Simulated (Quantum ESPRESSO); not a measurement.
# 2H-WSeTe, 1 layer: a series in biaxial strain, part 6 of 8

What law, if any, do the results for 2H-WSeTe, 1 layer follow against biaxial strain?

Quantum ESPRESSO 7.5; plane-wave DFT, PBE, GBRV ultrasoft pseudopotentials.

So far. Step 6 (Band structure, -4 %): Along this path the valence top lies at K and the conduction bottom between K and Γ. Step 8 (Bands along a path, -4 %): Along this path the valence top lies at K and the conduction bottom between K and Γ.

### Step 9. Relaxing the ions, -3 %

Level of this step: plane-wave DFT, PBE, GBRV ultrasoft pseudopotentials (Quantum ESPRESSO 7.5).

File m1.relax.in:

```
&control
  prefix = 'm1.relax'
  outdir = './out'
  pseudo_dir = './pseudo'
  nstep = 40
  forc_conv_thr = 0.0003
  calculation = 'relax'
  tstress = .true.
/
&system
  ibrav = 0
  nat = 3
  ntyp = 3
  ecutwfc = 50
  ecutrho = 250
  occupations = 'smearing'
  smearing = 'fd'
  degauss = 0.002
/
&electrons
  conv_thr = 1e-09
  mixing_beta = 0.4
  electron_maxstep = 120
  mixing_mode = 'plain'
/
&ions
/
ATOMIC_SPECIES
  Te  127.6000  te_pbe_v1.uspp.F.UPF
  W   183.8400  w_pbe_v1.2.uspp.F.UPF
  Se  78.9710  se_pbe_v1.uspp.F.UPF
CELL_PARAMETERS angstrom
  3.33685045843000 0.00000000000000 0.00000000000000
  -1.66842522873000 2.88979726583000 0.00000000000000
  0.00000000000000 0.00000000000000 18.85754675600000
ATOMIC_POSITIONS crystal
  Te  0.333333333300 0.666666666700 0.407024991700
  W   0.000000000000 0.000000000000 0.506884011700
  Se  0.333333333300 0.666666666700 0.592940233700
K_POINTS automatic
  12 12 1 0 0 0
```

On the command line:

```console
$ OMP_NUM_THREADS=1 mpirun -n 4 pw.x -nk 4 -in m1.relax.in > m1.relax.out
```

The program printed:

```text
[banner, memory and clock lines left out]
Program PWSCF v.7.5 starts
[...]
Message from routine setup:
[...]
number of electrons       =        26.00
     number of Kohn-Sham states=           17
     kinetic-energy cutoff     =      50.0000  Ry
     charge density cutoff     =     250.0000  Ry
[...]
number of k points=    19  Fermi-Dirac smearing, width (Ry)=  0.0020
[...]
Dense  grid:    81767 G-vectors     FFT dimensions: (  32,  32, 180)
[...]
negative rho (up, down):  6.223E-02 0.000E+00
     Starting wfcs are   21 randomized atomic wfcs
[...]
negative rho (up, down):  6.412E-02 0.000E+00
[...]
estimated scf accuracy    <       0.17854585 Ry
[...]
negative rho (up, down):  6.431E-02 0.000E+00
[...]
estimated scf accuracy    <       0.60039034 Ry
[...]
negative rho (up, down):  6.522E-02 0.000E+00
[...]
estimated scf accuracy    <       0.02011926 Ry
[...]
negative rho (up, down):  6.618E-02 0.000E+00
[...]
estimated scf accuracy    <       0.01549152 Ry
[...]
negative rho (up, down):  6.682E-02 0.000E+00
[...]
estimated scf accuracy    <       0.00052177 Ry
[...]
negative rho (up, down):  6.695E-02 0.000E+00
[...]
estimated scf accuracy    <       0.00014190 Ry
[...]
negative rho (up, down):  6.691E-02 0.000E+00
[...]
estimated scf accuracy    <       0.00000467 Ry
[...]
negative rho (up, down):  6.685E-02 0.000E+00
[...]
estimated scf accuracy    <       0.00000183 Ry
[...]
negative rho (up, down):  6.682E-02 0.000E+00
[...]
estimated scf accuracy    <       0.00000006 Ry
[...]
negative rho (up, down):  6.681E-02 0.000E+00
[...]
estimated scf accuracy    <       0.00000002 Ry
[...]
negative rho (up, down):  6.680E-02 0.000E+00
[...]
estimated scf accuracy    <          2.1E-09 Ry
[...]
negative rho (up, down):  6.681E-02 0.000E+00
[...]
the Fermi energy is     1.5763 ev
!    total energy              =    -229.29338508 Ry
     estimated scf accuracy    <          1.9E-10 Ry
     smearing contrib. (-TS)   =      -0.00000000 Ry
     internal energy E=F+TS    =    -229.29338508 Ry
[...]
one-electron contribution =    -879.97451997 Ry
     hartree contribution      =     441.11369954 Ry
     xc contribution           =     -85.56594485 Ry
     ewald contribution        =     295.13338020 Ry
     convergence has been achieved in  12 iterations
     negative rho (up, down):  6.681E-02 0.000E+00
[...]
Total force =     0.037990     Total SCF correction =     0.000043
[...]
negative rho (up, down):  6.681E-02 0.000E+00
[...]
negative rho (up, down):  6.682E-02 0.000E+00
[...]
negative rho (up, down):  6.680E-02 0.000E+00
[...]
estimated scf accuracy    <       0.00010682 Ry
[...]
negative rho (up, down):  6.681E-02 0.000E+00
[...]
estimated scf accuracy    <       0.00021791 Ry
[...]
negative rho (up, down):  6.681E-02 0.000E+00
[...]
estimated scf accuracy    <       0.00001503 Ry
[...]
negative rho (up, down):  6.681E-02 0.000E+00
[...]
estimated scf accuracy    <       0.00001744 Ry
[...]
negative rho (up, down):  6.681E-02 0.000E+00
[...]
estimated scf accuracy    <       0.00000050 Ry
[...]
negative rho (up, down):  6.681E-02 0.000E+00
[...]
estimated scf accuracy    <       0.00000010 Ry
[...]
negative rho (up, down):  6.680E-02 0.000E+00
[...]
estimated scf accuracy    <       0.00000002 Ry
[...]
negative rho (up, down):  6.680E-02 0.000E+00
[...]
the Fermi energy is     1.5310 ev
!    total energy              =    -229.29457568 Ry
     estimated scf accuracy    <          5.1E-10 Ry
     smearing contrib. (-TS)   =      -0.00000000 Ry
     internal energy E=F+TS    =    -229.29457568 Ry
[...]
one-electron contribution =    -876.67828444 Ry
     hartree contribution      =     439.47458727 Ry
     xc contribution           =     -85.54290137 Ry
     ewald contribution        =     293.45202287 Ry
     convergence has been achieved in   8 iterations
     negative rho (up, down):  6.680E-02 0.000E+00
[...]
Total force =     0.024773     Total SCF correction =     0.000084
[...]
negative rho (up, down):  6.680E-02 0.000E+00
[...]
negative rho (up, down):  6.681E-02 0.000E+00
[...]
negative rho (up, down):  6.679E-02 0.000E+00
[...]
estimated scf accuracy    <       0.00012443 Ry
[...]
negative rho (up, down):  6.680E-02 0.000E+00
[...]
estimated scf accuracy    <       0.00025707 Ry
[...]
negative rho (up, down):  6.680E-02 0.000E+00
[...]
estimated scf accuracy    <       0.00002226 Ry
[...]
negative rho (up, down):  6.680E-02 0.000E+00
[...]
estimated scf accuracy    <       0.00001868 Ry
[...]
negative rho (up, down):  6.680E-02 0.000E+00
[...]
estimated scf accuracy    <       0.00000056 Ry
[...]
negative rho (up, down):  6.680E-02 0.000E+00
[...]
estimated scf accuracy    <       0.00000012 Ry
[...]
negative rho (up, down):  6.680E-02 0.000E+00
[...]
estimated scf accuracy    <       0.00000003 Ry
[...]
negative rho (up, down):  6.680E-02 0.000E+00
[...]
estimated scf accuracy    <          1.2E-09 Ry
[...]
negative rho (up, down):  6.680E-02 0.000E+00
[...]
the Fermi energy is     1.4822 ev
!    total energy              =    -229.29531809 Ry
     estimated scf accuracy    <          1.1E-10 Ry
     smearing contrib. (-TS)   =      -0.00000000 Ry
     internal energy E=F+TS    =    -229.29531809 Ry
[...]
one-electron contribution =    -873.04874498 Ry
     hartree contribution      =     437.66948073 Ry
     xc contribution           =     -85.51793977 Ry
     ewald contribution        =     291.60188593 Ry
     convergence has been achieved in   9 iterations
     negative rho (up, down):  6.680E-02 0.000E+00
[...]
Total force =     0.010799     Total SCF correction =     0.000030
[...]
negative rho (up, down):  6.680E-02 0.000E+00
[...]
negative rho (up, down):  6.679E-02 0.000E+00
[...]
negative rho (up, down):  6.678E-02 0.000E+00
[...]
estimated scf accuracy    <       0.00008225 Ry
[...]
negative rho (up, down):  6.678E-02 0.000E+00
[...]
estimated scf accuracy    <       0.00019956 Ry
[...]
negative rho (up, down):  6.678E-02 0.000E+00
[...]
estimated scf accuracy    <       0.00001178 Ry
[...]
negative rho (up, down):  6.678E-02 0.000E+00
[...]
estimated scf accuracy    <       0.00001258 Ry
[...]
negative rho (up, down):  6.678E-02 0.000E+00
[...]
estimated scf accuracy    <       0.00000040 Ry
[...]
negative rho (up, down):  6.678E-02 0.000E+00
[...]
estimated scf accuracy    <       0.00000007 Ry
[...]
negative rho (up, down):  6.678E-02 0.000E+00
[...]
estimated scf accuracy    <       0.00000002 Ry
[...]
negative rho (up, down):  6.678E-02 0.000E+00
[...]
estimated scf accuracy    <          1.0E-09 Ry
[...]
negative rho (up, down):  6.678E-02 0.000E+00
[...]
estimated scf accuracy    <          8.6E-11 Ry
[...]
negative rho (up, down):  6.678E-02 0.000E+00
[...]
the Fermi energy is     1.4451 ev
!    total energy              =    -229.29549838 Ry
     estimated scf accuracy    <          3.1E-12 Ry
     smearing contrib. (-TS)   =      -0.00000000 Ry
     internal energy E=F+TS    =    -229.29549838 Ry
[...]
one-electron contribution =    -870.24593656 Ry
     hartree contribution      =     436.27491862 Ry
     xc contribution           =     -85.49894671 Ry
     ewald contribution        =     290.17446627 Ry
     convergence has been achieved in  10 iterations
     negative rho (up, down):  6.678E-02 0.000E+00
[...]
Total force =     0.000435     Total SCF correction =     0.000010
[...]
negative rho (up, down):  6.678E-02 0.000E+00
[...]
negative rho (up, down):  6.678E-02 0.000E+00
[...]
negative rho (up, down):  6.678E-02 0.000E+00
[...]
estimated scf accuracy    <       0.00000013 Ry
[...]
negative rho (up, down):  6.678E-02 0.000E+00
[...]
estimated scf accuracy    <       0.00000032 Ry
[...]
negative rho (up, down):  6.678E-02 0.000E+00
[...]
estimated scf accuracy    <       0.00000001 Ry
[...]
negative rho (up, down):  6.678E-02 0.000E+00
[...]
estimated scf accuracy    <       0.00000002 Ry
[...]
negative rho (up, down):  6.678E-02 0.000E+00
[...]
estimated scf accuracy    <          8.2E-10 Ry
[...]
negative rho (up, down):  6.678E-02 0.000E+00
[...]
estimated scf accuracy    <          8.8E-11 Ry
[...]
negative rho (up, down):  6.678E-02 0.000E+00
[...]
estimated scf accuracy    <          1.3E-11 Ry
[...]
negative rho (up, down):  6.678E-02 0.000E+00
[...]
the Fermi energy is     1.4436 ev
!    total energy              =    -229.29549866 Ry
     estimated scf accuracy    <          4.9E-13 Ry
     smearing contrib. (-TS)   =      -0.00000000 Ry
     internal energy E=F+TS    =    -229.29549866 Ry
[...]
one-electron contribution =    -870.13711562 Ry
     hartree contribution      =     436.22077585 Ry
     xc contribution           =     -85.49822090 Ry
     ewald contribution        =     290.11906200 Ry
     convergence has been achieved in   8 iterations
     negative rho (up, down):  6.678E-02 0.000E+00
[...]
Total force =     0.000035     Total SCF correction =     0.000002
[...]
negative rho (up, down):  6.678E-02 0.000E+00
[...]
```

Elapsed: 79 s, on 4 MPI ranks of Arm Neoverse V2, shared host; peak memory 1 GiB.

Step by step:

| step | energy less that of the first step (eV) | largest force (eV/Å) |
| --- | --- | --- |
| 1 | 0.0000 | 0.7108 |
| 2 | -0.0162 | 0.4628 |
| 3 | -0.0263 | 0.2030 |
| 4 | -0.0288 | 0.0091 |
| 5 | -0.0288 | 0.0007 |

The atoms that moved most (Å):

| atom | dx | dy | dz | length |
| --- | --- | --- | --- | --- |
| Te1 | 0.000 | 0.000 | -0.044 | 0.044 |
| Se3 | 0.000 | 0.000 | 0.041 | 0.041 |

The relaxed structure:

```
Te W Se
1.0
     3.33685    0.00000    0.00000
    -1.66843    2.88980    0.00000
     0.00000    0.00000   18.85755
Te W Se
1 1 1
Direct
  0.33333 0.66667 0.40471
  0.00000 0.00000 0.50703
  0.33333 0.66667 0.59512
```

The relaxation lowers the energy by 10 meV an atom.

This step gave:

- free energy: -3119.7242 eV
- Fermi energy: 1.444 eV

### Step 10. Ground state, -3 %

File m1.scf.in:

```
&control
  prefix = 'm1.scf'
  outdir = './out'
  pseudo_dir = './pseudo'
  calculation = 'scf'
  tprnfor = .true.
  tefield = .true.
  dipfield = .true.
/
&system
  ibrav = 0
  nat = 3
  ntyp = 3
  ecutwfc = 40
  ecutrho = 200
  occupations = 'smearing'
  smearing = 'fd'
  degauss = 0.002
  edir = 3
  emaxpos = 0.97
  eopreg = 0.04
  eamp = 0.0
  nbnd = 17
/
&electrons
  conv_thr = 1e-09
  mixing_beta = 0.4
  electron_maxstep = 120
  mixing_mode = 'plain'
/
ATOMIC_SPECIES
  Te  127.6000  te_pbe_v1.uspp.F.UPF
  W   183.8400  w_pbe_v1.2.uspp.F.UPF
  Se  78.9710  se_pbe_v1.uspp.F.UPF
CELL_PARAMETERS angstrom
  3.33685045843000 0.00000000000000 0.00000000000000
  -1.66842522873000 2.88979726583000 0.00000000000000
  0.00000000000000 0.00000000000000 18.85754675600000
ATOMIC_POSITIONS crystal
  Te  0.333333333300 0.666666666700 0.404706329900
  W   0.000000000000 0.000000000000 0.507025938800
  Se  0.333333333300 0.666666666700 0.595116968400
K_POINTS automatic
  12 12 1 0 0 0
```

On the command line:

```console
$ OMP_NUM_THREADS=1 mpirun -n 4 pw.x -nk 4 -in m1.scf.in > m1.scf.out
```

The program printed:

```text
[banner, memory and clock lines left out]
Program PWSCF v.7.5 starts
[...]
number of electrons       =        26.00
     number of Kohn-Sham states=           17
     kinetic-energy cutoff     =      40.0000  Ry
     charge density cutoff     =     200.0000  Ry
[...]
number of k points=    74  Fermi-Dirac smearing, width (Ry)=  0.0020
[...]
Dense  grid:    58535 G-vectors     FFT dimensions: (  30,  30, 162)
[...]
negative rho (up, down):  6.507E-02 0.000E+00
[...]
Starting wfcs are   21 randomized atomic wfcs
[...]
negative rho (up, down):  6.634E-02 0.000E+00
[...]
estimated scf accuracy    <       0.20765996 Ry
[...]
negative rho (up, down):  6.634E-02 0.000E+00
[...]
estimated scf accuracy    <       1.66125903 Ry
[...]
negative rho (up, down):  6.669E-02 0.000E+00
[...]
estimated scf accuracy    <       0.06480327 Ry
[...]
negative rho (up, down):  6.765E-02 0.000E+00
[...]
estimated scf accuracy    <       0.01341378 Ry
[...]
negative rho (up, down):  6.820E-02 0.000E+00
[...]
estimated scf accuracy    <       0.00050846 Ry
[...]
negative rho (up, down):  6.831E-02 0.000E+00
[...]
estimated scf accuracy    <       0.00013286 Ry
[...]
negative rho (up, down):  6.831E-02 0.000E+00
[...]
estimated scf accuracy    <       0.00000612 Ry
[...]
negative rho (up, down):  6.827E-02 0.000E+00
[...]
estimated scf accuracy    <       0.00000231 Ry
[...]
negative rho (up, down):  6.825E-02 0.000E+00
[...]
estimated scf accuracy    <       0.00000005 Ry
[...]
negative rho (up, down):  6.824E-02 0.000E+00
[...]
estimated scf accuracy    <       0.00000002 Ry
[...]
negative rho (up, down):  6.824E-02 0.000E+00
[...]
Total length         34.2102 bohr
[...]
estimated scf accuracy    <          2.9E-09 Ry
[...]
negative rho (up, down):  6.824E-02 0.000E+00
[...]
Computed dipole along edir(3) :
        Dipole               -0.0758 Ry au,         -0.1926 Debye
        Dipole field         -0.0008 Ry au,
        Potential amp.        0.0531 Ry
        Total length         34.2102 bohr
[...]
the Fermi energy is     1.5952 ev
!    total energy              =    -229.29017777 Ry
     estimated scf accuracy    <          2.5E-10 Ry
     smearing contrib. (-TS)   =      -0.00000000 Ry
     internal energy E=F+TS    =    -229.29017777 Ry
[...]
one-electron contribution =    -870.10520072 Ry
     hartree contribution      =     436.19492474 Ry
     xc contribution           =     -85.49902251 Ry
     ewald contribution        =     290.11906194 Ry
     electric field correction =       0.00005878 Ry
     convergence has been achieved in  12 iterations
     negative rho (up, down):  6.824E-02 0.000E+00
[...]
Total force =     0.000310     Total SCF correction =     0.000044
[...]
```

It took 34 s on 4 MPI ranks; peak memory 0.51 GiB; 2.3 min of CPU time.

This step gave:

- free energy: -3119.6518 eV
- Fermi energy: 1.595 eV
- dipole along the normal: -0.04010 e·Å
- valence top, on the run's zero: 0.9148 eV
- conduction bottom, on the run's zero: 2.278 eV
- gap by band count: 1.363 eV

### Step 11. SCF with pw.x, -3 %

Level of this step: plane-wave DFT, PBE, PseudoDojo fully relativistic norm-conserving pseudopotentials (Quantum ESPRESSO 7.5).

File m1.soc.in:

```
&control
  prefix = 'm1.soc'
  outdir = './out'
  pseudo_dir = './pseudo'
  calculation = 'scf'
  tprnfor = .true.
/
&system
  ibrav = 0
  nat = 3
  ntyp = 3
  ecutwfc = 78
  ecutrho = 312
  occupations = 'smearing'
  smearing = 'fd'
  degauss = 0.002
  noncolin = .true.
  lspinorb = .true.
  nbnd = 52
/
&electrons
  conv_thr = 1e-07
  mixing_beta = 0.4
  electron_maxstep = 120
  mixing_mode = 'plain'
/
ATOMIC_SPECIES
  Te  127.6000  Te.dojo-fr-pbe-0.4-standard.upf
  W   183.8400  W.dojo-fr-pbe-0.4-standard.upf
  Se  78.9710  Se.dojo-fr-pbe-0.4-standard.upf
CELL_PARAMETERS angstrom
  3.33685045843000 0.00000000000000 0.00000000000000
  -1.66842522873000 2.88979726583000 0.00000000000000
  0.00000000000000 0.00000000000000 18.85754675600000
ATOMIC_POSITIONS crystal
  Te  0.333333333300 0.666666666700 0.404706329900
  W   0.000000000000 0.000000000000 0.507025938800
  Se  0.333333333300 0.666666666700 0.595116968400
K_POINTS automatic
  6 6 1 0 0 0
```

On the command line:

```console
$ OMP_NUM_THREADS=1 mpirun -n 4 pw.x -nk 2 -in m1.soc.in > m1.soc.out
```

The program printed:

```text
[banner, memory and clock lines left out]
Program PWSCF v.7.5 starts
[...]
Message from routine setup:
[...]
number of electrons       =        46.00
     number of Kohn-Sham states=           52
     kinetic-energy cutoff     =      78.0000  Ry
     charge density cutoff     =     312.0000  Ry
[...]
number of k points=     7  Fermi-Dirac smearing, width (Ry)=  0.0020
[...]
Dense  grid:   114339 G-vectors     FFT dimensions: (  36,  36, 216)
[...]
negative rho (up, down):  3.577E-05 0.000E+00
     Starting wfcs are   56 randomized atomic wfcs
[...]
negative rho (up, down):  1.806E-05 0.000E+00
[...]
estimated scf accuracy    <       0.17319515 Ry
[...]
negative rho (up, down):  1.392E-05 0.000E+00
[...]
estimated scf accuracy    <       0.65053835 Ry
[...]
negative rho (up, down):  7.795E-06 0.000E+00
[...]
estimated scf accuracy    <       0.01563081 Ry
[...]
negative rho (up, down):  2.426E-06 0.000E+00
[...]
estimated scf accuracy    <       0.01601845 Ry
[...]
negative rho (up, down):  5.418E-07 0.000E+00
[...]
estimated scf accuracy    <       0.00106976 Ry
[...]
negative rho (up, down):  7.170E-08 0.000E+00
[...]
estimated scf accuracy    <       0.00061611 Ry
[...]
estimated scf accuracy    <       0.00000795 Ry
[...]
estimated scf accuracy    <       0.00000895 Ry
[...]
estimated scf accuracy    <       0.00000028 Ry
[...]
the Fermi energy is     2.5955 ev
!    total energy              =    -604.09926410 Ry
     estimated scf accuracy    <       0.00000002 Ry
     smearing contrib. (-TS)   =      -0.00000000 Ry
     internal energy E=F+TS    =    -604.09926410 Ry
[...]
one-electron contribution =   -2537.43000796 Ry
     hartree contribution      =    1267.27314940 Ry
     xc contribution           =    -130.98164595 Ry
     ewald contribution        =     797.03924040 Ry
     convergence has been achieved in  10 iterations
[...]
Total force =     0.003539     Total SCF correction =     0.000981
[...]
```

It took 62 s on 4 MPI ranks; peak memory 0.95 GiB; 4.1 min of CPU time.

Read from the output:

| Item | Value |
| --- | --- |
| free energy | -8219.1892 eV |
| Fermi energy | 2.595 eV |
| valence top, on the run's zero | 2.045 eV |
| conduction bottom, on the run's zero | 3.164 eV |
| gap by band count | 1.119 eV |

[end of part 6 of 8]

[Logs are printed without paths, hosts, clocks, repeated set-up lines and the standing remarks that a program may print on its own settings, such as how far it seeks lower states.]

[Hosts, paths, dates, database ids (printed as entryN), source tags and the programs' standing remarks are cut or masked in the printed files.]

[Maps of the electrostatic potential energy from the unnamed code leave out the sawtooth potential of an applied field or a dipole correction, so their vacuum need not be flat; planar profiles and work functions include it.]
